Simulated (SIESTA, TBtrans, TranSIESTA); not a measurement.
# Green-function transport: Ta chain with one bond drawn out by 0.5 Å, part 3 of 4

Aim: the current through Ta chain with one bond drawn out by 0.5 Å as the bias grows, with the potential solved under bias. The current runs along the third cell vector; the first and last atoms are layers of the leads.

SIESTA 5.4.2, TranSIESTA 5.4.2 and TBtrans 5.4.2; LDA, numerical atomic orbitals (DZP), PseudoDojo norm-conserving files converted to PSML; Green functions with half-infinite leads (the session's first sound run).

So far, transmission at the Fermi level: step 4 (T(E) at 0 V) 4.42. Also open channels of the lead: step 4 6.00.

### Step 6. Transmission and current under bias, bias -0.3 V

This step: LDA, numerical atomic orbitals (DZP), PseudoDojo norm-conserving files converted to PSML; open system by non-equilibrium Green functions (TBtrans 5.4.2).

The transmission is formed anew from the Hamiltonian under bias, and the current is its integral weighted by the difference of the leads' Fermi functions.

TBT.fdf

```
TS.Voltage -0.3 eV
%block TBT.k
  1 0 0 0.0
  0 1 0 0.0
  0 0 1 0.0
%endblock TBT.k
%block TBT.Contour.line
  from -2.0125 eV to 2.0125 eV
  delta 0.025 eV
  method mid-rule
%endblock TBT.Contour.line
TBT.T.Bulk true
TBT.DOS.Gf true
TBT.T.Eig 3
TBT.Elecs.Eta 0.0001 eV
TBT.DOS.A true
TBT.Current.Orb true
%include DEV.fdf
```

Command:

```sh
OMP_NUM_THREADS=1 mpirun -n 2 tbtrans TBT.fdf > main.tbt-0.3.out
```

Log:

```text
[set-up: chosen lines alone; mixer, timer, moment and ruler lines and repeats of a warning are left out throughout]
                           *  WELCOME TO TBtrans  *
reinit: Reading from file TBT.fdf
reinit: System Label: DEV
tbt: Number of transport k-points = 1
tbt: Electronic temperature (reference)             =  300.0000 K
tbt: Voltage                                        =   -0.3000 Volts
tbt:           >> Electrodes <<
tbt: >> Left
tbt:   Chemical shift                               =   -0.150000 eV
tbt:   Electronic temperature                       =  300.000000 K
tbt:   Electrode self-energy imaginary Eta          =  0.1000E-03 eV
tbt: >> Right
tbt:   Chemical shift                               =    0.150000 eV
tbt:   Electronic temperature                       =  300.000000 K
tbt:   Electrode self-energy imaginary Eta          =  0.1000E-03 eV
ts:              >> TBtrans contour <<
 Left principal cell is perfect!
 Right principal cell is perfect!
Region (4): [A]-device
  [ 5 -- 8 ]
  [ 1 -- 4 ]
  [ 5 -- 6 ]
  [ 9 -- 12 ]
  [ 7 -- 8 ]
Region (3): [TRI] device region
tbt: [memory] sum of electrode and sparse: 1.015 MB
tbt: Estimated file size of DEV.TBT.nc: 3.271 MB
[...]
Currents (ensure entire Fermi function window):
Left -> Right, V [V] / I [A]: -.300000     V / -.408936E-04 A
Left -> Right, V [V] / P [W]: -.300000     V / -.655427E-05 W
```

Wall time 4.8 s (2 MPI ranks of Arm Neoverse V1, shared host); peak memory 0.19 GiB.

This step gave:

- transmission at the Fermi level: 3.804
- current: -8.18e-5 A, both spins

One spin; bias -0.3 V. The transmission by energy, zero at the mean Fermi level:

| energy (eV) | transmission |
| --- | --- |
| -2.000 | 1.56 |
| -1.800 | 1.66 |
| -1.600 | 1.93 |
| -1.400 | 2.23 |
| -1.200 | 2.36 |
| -1.000 | 2.48 |
| -0.800 | 2.59 |
| -0.600 | 2.69 |
| -0.400 | 2.77 |
| -0.200 | 2.83 |
| 0.000 | 3.80 |
| 0.100 | 3.86 |
| 0.200 | 3.84 |
| 0.400 | 3.81 |
| 0.600 | 3.80 |
| 0.800 | 3.77 |
| 1.000 | 3.64 |
| 1.200 | 3.42 |
| 1.400 | 3.21 |
| 1.600 | 3.07 |
| 1.800 | 2.87 |
| 2.000 | 0.994 |

The current is -81.8 μA for both spins, so I/V is 3.52 G0. TBtrans prints one spin, half of that. It rests on the potential of the step before, which overshoots the leads' levels, so it shares that doubt. By hand: Landauer's sum over the window from -0.15 to 0.15 eV: T at five even points is 2.85, 2.87, 3.80, 3.85, 3.85, Simpson's rule gives a mean of 3.43, and I ≈ 77.48 µS × 3.43 × -0.3 V = -79.8 μA, with sharp Fermi edges.

### Step 7. Self-consistent junction under bias, bias -0.6 V

This step: LDA, numerical atomic orbitals (DZP), PseudoDojo norm-conserving files converted to PSML; open system by non-equilibrium Green functions (TranSIESTA 5.4.2).

The bias moves on to -0.6 V from the last converged density.

DEV.fdf

```
SystemLabel DEV
NumberOfAtoms 12
NumberOfSpecies 1
%block ChemicalSpeciesLabel
  1 73 Ta
%endblock ChemicalSpeciesLabel
LatticeConstant 1.0 Ang
%block LatticeVectors
  9.000000 0.000000 0.000000
  0.000000 9.000000 0.000000
  0.000000 0.000000 29.300000
%endblock LatticeVectors
AtomicCoordinatesFormat Ang
%block AtomicCoordinatesAndAtomicSpecies
  4.500000 4.500000 1.200000 1
  4.500000 4.500000 3.600000 1
  4.500000 4.500000 6.000000 1
  4.500000 4.500000 8.400000 1
  4.500000 4.500000 10.800000 1
  4.500000 4.500000 13.200000 1
  4.500000 4.500000 16.100000 1
  4.500000 4.500000 18.500000 1
  4.500000 4.500000 20.900000 1
  4.500000 4.500000 23.300000 1
  4.500000 4.500000 25.700000 1
  4.500000 4.500000 28.100000 1
%endblock AtomicCoordinatesAndAtomicSpecies
XC.Functional LDA
XC.Authors PW92
PAO.BasisSize DZP
PAO.EnergyShift 0.01 Ry
PAO.SplitNorm 0.15
Mesh.Cutoff 300 Ry
ElectronicTemperature 300 K
Spin non-polarized
MaxSCFIterations 120
SCF.MustConverge true
SCF.DM.Tolerance 0.002
SCF.H.Tolerance 0.03 eV
TS.SCF.DM.Tolerance 0.0001
TS.SCF.H.Tolerance 3.675e-04 Ry
SCF.Mixer.Method Pulay
SCF.Mixer.Weight 0.1
SCF.Mixer.History 4
WriteMullikenPop 1
%block kgrid.MonkhorstPack
  1 0 0 0.0
  0 1 0 0.0
  0 0 6 0.0
%endblock kgrid.MonkhorstPack
%block TS.Elecs
  Left
  Right
%endblock TS.Elecs
%block TS.Elec.Left
  HS ELEC.TSHS
  chemical-potential Left
  semi-inf-direction -A3
  electrode-position 1
  bulk true
  Eta 0.0001 eV
  Out-of-core true
  tbt.Out-of-core false
%endblock TS.Elec.Left
%block TS.Elec.Right
  HS ELEC.TSHS
  chemical-potential Right
  semi-inf-direction +A3
  electrode-position end -1
  bulk true
  Eta 0.0001 eV
  Out-of-core true
  tbt.Out-of-core false
%endblock TS.Elec.Right
%block TS.ChemPots
  Left
  Right
%endblock TS.ChemPots
%block TS.ChemPot.Left
  mu V/2
  contour.eq
    begin
      C-Left
      T-Left
    end
%endblock TS.ChemPot.Left
%block TS.Contour.C-Left
  part circle
  from -90.0 eV + V/2 to -10 kT + V/2
  points 40
  method g-legendre
%endblock TS.Contour.C-Left
%block TS.Contour.T-Left
  part tail
  from prev to inf
  points 10
  method g-fermi
%endblock TS.Contour.T-Left
%block TS.ChemPot.Right
  mu -V/2
  contour.eq
    begin
      C-Right
      T-Right
    end
%endblock TS.ChemPot.Right
%block TS.Contour.C-Right
  part circle
  from -90.0 eV - V/2 to -10 kT - V/2
  points 40
  method g-legendre
%endblock TS.Contour.C-Right
%block TS.Contour.T-Right
  part tail
  from prev to inf
  points 10
  method g-fermi
%endblock TS.Contour.T-Right
TS.Elecs.Neglect.Principal true
TS.Contours.Eq.Pole 2.5 eV
%block TS.Contours.nEq
  neq
%endblock TS.Contours.nEq
%block TS.Contour.nEq.neq
  part line
  from -|V|/2 - 5 kT to |V|/2 + 5 kT
  delta 0.02 eV
  method mid-rule
%endblock TS.Contour.nEq.neq
SaveElectrostaticPotential true
DM.UseSaveDM true
SolutionMethod transiesta
TS.Voltage -0.6 eV
TS.SCF.dQ.Converge false
TS.Contours.nEq.Eta 0.005 eV
```

Command:

```sh
OMP_NUM_THREADS=1 mpirun -n 2 siesta DEV.fdf > main.scf-0.6.out
```

Log:

```text
[...]
initatomlists: Number of atoms, orbitals, and projectors:     12   228   384
siesta: k-grid: Number of k-points = 4
ts: Voltage                                         =   -0.6000 Volts
Attempting to read DM, EDM from TSDE file... Succeeded...
InitMesh: MESH = 96 x 96 x 320 = 2949120
[...]
iscf     Eharris(eV)        E_KS(eV)     FreeEng(eV)     dDmax    Ef(eV) dHmax(eV)
[...]
ts-scf:   21   -25920.891641   -25920.881813   -25920.881813  0.000241 -3.407443  0.006152
ts-q:    50.691    50.598     1.402    50.598     1.286 -0.161E-01
[...]
ts-q:    50.691    50.598     1.402    50.598     1.286 -0.164E-01
ts-scf:   24   -25920.871305   -25920.871866   -25920.871866  0.000076 -3.407443  0.001495
[...]
SCF Convergence by DM+H criterion
max |DM_out - DM_in|         :     0.0000755860
max |H_out - H_in|      (eV) :     0.0014954369
     Q(TS) - Q(dev)          :    -0.0164389198
SCF cycle converged after 24 iterations
Total charge                  [Q]  :    155.98356
Excess charge                [dQ]  : -1.64389E-02
siesta:         Total =  -21191.124934
siesta:         Fermi =      -3.407443
dhscf: Vacuum level (max, mean) =    0.247642   -0.109433 eV
Job completed
```

It took 30 s on 2 MPI ranks; peak memory 0.73 GiB.

The potential energy less that at 0 V, bias -0.6 V oscillates, so the rows of the table below give means over windows of 1.92 Å about each position, cut where the curve ends. Its maxima inside the range that stand out by 2 % of the span (Å: eV): 5.7: -0.256, 10.0: -0.237, 11.9: -0.0972, 15.2: 0.00252, 17.1: -0.0275, 20.1: 0.268. Its minima: 8.8: -0.301, 10.7: -0.317, 13.2: -0.356, 16.1: -0.248, 18.5: -0.742, 22.7: 0.216.

Electrostatic, mean over the points within 1.5 Å of the atoms' projections. Table of potential energy less that at 0 V, bias -0.6 V by z; means over each step:

| z (Å) | potential energy less that at 0 V, bias -0.6 V (eV) |
| --- | --- |
| 0.96 | -0.289 |
| 2.88 | -0.270 |
| 4.80 | -0.258 |
| 6.72 | -0.263 |
| 8.64 | -0.288 |
| 10.56 | -0.253 |
| 12.48 | -0.206 |
| 14.40 | -0.106 |
| 16.32 | -0.122 |
| 18.24 | -0.409 |
| 20.16 | 0.202 |
| 22.08 | 0.222 |
| 24.00 | 0.226 |
| 25.92 | 0.254 |
| 27.84 | 0.282 |

The open region is not held to a fixed charge; it ends 0.016 electron under neutrality, which is small. The potential overshoots the leads' levels inside the junction.

### Step 8. Transmission and current under bias, bias -0.6 V

This step: LDA, numerical atomic orbitals (DZP), PseudoDojo norm-conserving files converted to PSML; open system by non-equilibrium Green functions (TBtrans 5.4.2).

TBT.fdf: that of step 6 with these lines changed.

```diff
@@ -1,2 +1,2 @@
-TS.Voltage -0.3 eV
+TS.Voltage -0.6 eV
 %block TBT.k
```

Command:

```sh
OMP_NUM_THREADS=1 mpirun -n 2 tbtrans TBT.fdf > main.tbt-0.6.out
```

Log:

```text
[set-up: chosen lines alone; mixer, timer, moment and ruler lines and repeats of a warning are left out throughout]
                           *  WELCOME TO TBtrans  *
reinit: Reading from file TBT.fdf
reinit: System Label: DEV
tbt: Number of transport k-points = 1
tbt: Electronic temperature (reference)             =  300.0000 K
tbt: Voltage                                        =   -0.6000 Volts
tbt:           >> Electrodes <<
tbt: >> Left
tbt:   Chemical shift                               =   -0.300000 eV
tbt:   Electronic temperature                       =  300.000000 K
[...]
tbt:   Chemical shift                               =    0.300000 eV
tbt:   Electronic temperature                       =  300.000000 K
tbt:   Electrode self-energy imaginary Eta          =  0.1000E-03 eV
ts:              >> TBtrans contour <<
 Left principal cell is perfect!
 Right principal cell is perfect!
Region (4): [A]-device
  [ 5 -- 8 ]
  [ 1 -- 4 ]
  [ 5 -- 6 ]
  [ 9 -- 12 ]
  [ 7 -- 8 ]
Region (3): [TRI] device region
tbt: [memory] sum of electrode and sparse: 1.015 MB
tbt: Estimated file size of DEV.TBT.nc: 3.271 MB
[...]
Currents (ensure entire Fermi function window):
Left -> Right, V [V] / I [A]: -.600000     V / -.700620E-04 A
Left -> Right, V [V] / P [W]: -.600000     V / -.219934E-04 W
```

The job ended after 4.8 s (2 MPI ranks; peak memory 0.19 GiB).

One spin; bias -0.6 V. Transmission against energy, zero at the mean Fermi level:

energy (eV), transmission and a bar from the least value:
```
   -2.000       1.76 ########
   -1.900       1.68 #######
   -1.800       1.67 #######
   -1.700       1.67 #######
   -1.600       1.68 #######
   -1.500       1.52 #####
   -1.400       2.12 ###########
   -1.300       2.18 ############
   -1.200       2.24 ############
   -1.100       2.30 #############
   -1.000       2.36 #############
   -0.900       2.42 ##############
   -0.800       2.48 ###############
   -0.700       2.54 ###############
   -0.600       2.60 ################
   -0.500       2.65 ################
   -0.400       2.71 #################
   -0.300       2.76 #################
   -0.200       2.80 ##################
   -0.100       2.84 ##################
    0.000       2.88 ##################
    0.100       3.09 #####################
    0.200       3.37 #######################
    0.300       3.51 #########################
    0.400       3.64 ##########################
    0.500       3.79 ###########################
    0.600       3.95 #############################
    0.700       4.06 ##############################
    0.725       4.07 ##############################
    0.800       4.01 #############################
    0.900       3.79 ###########################
    1.000       3.52 #########################
    1.100       3.31 #######################
    1.200       3.15 #####################
    1.300       3.05 ####################
    1.400       2.98 ###################
    1.500       2.92 ###################
    1.600       2.83 ##################
    1.700       1.18 ##
    1.800       0.98 
    1.900       0.99 
    2.000       0.99
```

The current is -140 μA for both spins, so I/V is 3.01 G0. TBtrans prints one spin, half of that. It rests on the potential of the step before, which overshoots the leads' levels, so it shares that doubt.

### Step 9. Self-consistent junction under bias, bias -0.9 V

This step: LDA, numerical atomic orbitals (DZP), PseudoDojo norm-conserving files converted to PSML; open system by non-equilibrium Green functions (TranSIESTA 5.4.2).

The bias moves on to -0.9 V from the last converged density.

DEV.fdf: that of step 7 with these lines changed.

```diff
@@ -132,3 +132,3 @@
 SolutionMethod transiesta
-TS.Voltage -0.6 eV
+TS.Voltage -0.9 eV
 TS.SCF.dQ.Converge false
```

Command:

```sh
OMP_NUM_THREADS=1 mpirun -n 2 siesta DEV.fdf > main.scf-0.9.out
```

Log:

```text
[...]
initatomlists: Number of atoms, orbitals, and projectors:     12   228   384
siesta: k-grid: Number of k-points = 4
ts: Voltage                                         =   -0.9000 Volts
Attempting to read DM, EDM from TSDE file... Succeeded...
InitMesh: MESH = 96 x 96 x 320 = 2949120
[...]
iscf     Eharris(eV)        E_KS(eV)     FreeEng(eV)     dDmax    Ef(eV) dHmax(eV)
[...]
ts-scf:   22   -25920.232554   -25920.239358   -25920.239358  0.000173 -3.407443  0.004132
ts-q:    50.707    50.598     1.403    50.598     1.259 -0.250E-01
[...]
ts-q:    50.708    50.598     1.403    50.598     1.259 -0.243E-01
ts-scf:   25   -25920.240607   -25920.234991   -25920.234991  0.000084 -3.407443  0.002441
[...]
SCF Convergence by DM+H criterion
max |DM_out - DM_in|         :     0.0000843988
max |H_out - H_in|      (eV) :     0.0024410112
     Q(TS) - Q(dev)          :    -0.0243165505
SCF cycle converged after 25 iterations
Total charge                  [Q]  :    155.97568
Excess charge                [dQ]  : -2.43166E-02
siesta:         Total =  -21190.488059
siesta:         Fermi =      -3.407443
dhscf: Vacuum level (max, mean) =    0.398006   -0.130305 eV
Job completed
```

The job ended after 32 s (2 MPI ranks; peak memory 0.76 GiB).

The potential energy less that at 0 V, bias -0.9 V oscillates, so the rows of the table below give means over windows of 1.92 Å about each position, cut where the curve ends. Its maxima inside the range that stand out by 2 % of the span (Å: eV): 5.7: -0.385, 10.0: -0.360, 11.9: -0.148, 15.2: -0.00305, 17.1: -0.0675, 20.1: 0.408. Its minima: 8.8: -0.453, 10.7: -0.471, 13.2: -0.568, 16.1: -0.374, 18.5: -1.08, 22.5: 0.321.

Electrostatic, mean over the points within 1.5 Å of the atoms' projections. The potential energy less that at 0 V, bias -0.9 V by z; means over each step:

z (Å), potential energy less that at 0 V, bias -0.9 V (eV) and a bar from the least value:
```
     0.96      -0.43 #####
     2.88      -0.41 ######
     4.80      -0.39 ######
     6.72      -0.40 ######
     8.64      -0.44 #####
    10.56      -0.38 ######
    12.48      -0.32 ########
    14.40      -0.18 ############
    16.32      -0.19 ############
    18.24      -0.60 
    20.16       0.31 ###########################
    22.08       0.33 ###########################
    24.00       0.34 ############################
    25.92       0.38 #############################
    27.84       0.42 ##############################
```

The open region is not held to a fixed charge; it ends 0.024 electron under neutrality, which is small. The potential overshoots the leads' levels inside the junction.

### Step 10. Comparing the runs

The series side by side:

| bias (V) | excess charge of the open region (e) |
| --- | --- |
| -0.9 | -0.0243 |
| -0.6 | -0.0164 |
| -0.3 | -0.0075 |

The potential energy less that at 0 V (-0.9) oscillates, so the rows of the table below give means over windows of 1.92 Å about each position, cut where the curve ends. Its maxima inside the range that stand out by 2 % of the span (Å: eV): 5.7: -0.385, 10.0: -0.360, 11.9: -0.148, 15.2: -0.00305, 17.1: -0.0675, 20.1: 0.408. Its minima: 8.8: -0.453, 10.7: -0.471, 13.2: -0.568, 16.1: -0.374, 18.5: -1.08, 22.5: 0.321.

The runs together. Potential energy less that at 0 V against z; means over each step:

| z (Å) | -0.9 (eV) | -0.6 (eV) | -0.3 (eV) |
| --- | --- | --- | --- |
| 0.96 | -0.433 | -0.289 | -0.144 |
| 2.88 | -0.405 | -0.270 | -0.135 |
| 4.80 | -0.388 | -0.258 | -0.129 |
| 6.72 | -0.395 | -0.263 | -0.131 |
| 8.64 | -0.435 | -0.288 | -0.145 |
| 10.56 | -0.380 | -0.253 | -0.114 |
| 12.48 | -0.323 | -0.206 | -0.0924 |
| 14.40 | -0.176 | -0.106 | -0.0456 |
| 16.32 | -0.194 | -0.122 | -0.00608 |
| 18.24 | -0.596 | -0.409 | -0.169 |
| 20.16 | 0.312 | 0.202 | 0.0941 |
| 22.08 | 0.329 | 0.222 | 0.113 |
| 24.00 | 0.339 | 0.226 | 0.113 |
| 25.92 | 0.381 | 0.254 | 0.127 |
| 27.84 | 0.423 | 0.282 | 0.141 |

[end of part 3 of 4]

[Logs are printed without paths, hosts, clocks, repeated set-up lines and the standing remarks that a program may print on its own settings, such as how far it seeks lower states.]

[Hosts, paths, dates, database ids (printed as entryN), source tags and the programs' standing remarks are cut or masked in the printed files.]

[The hand estimate by Mott's formula is printed only where it lies within 25 % of the full integral.]
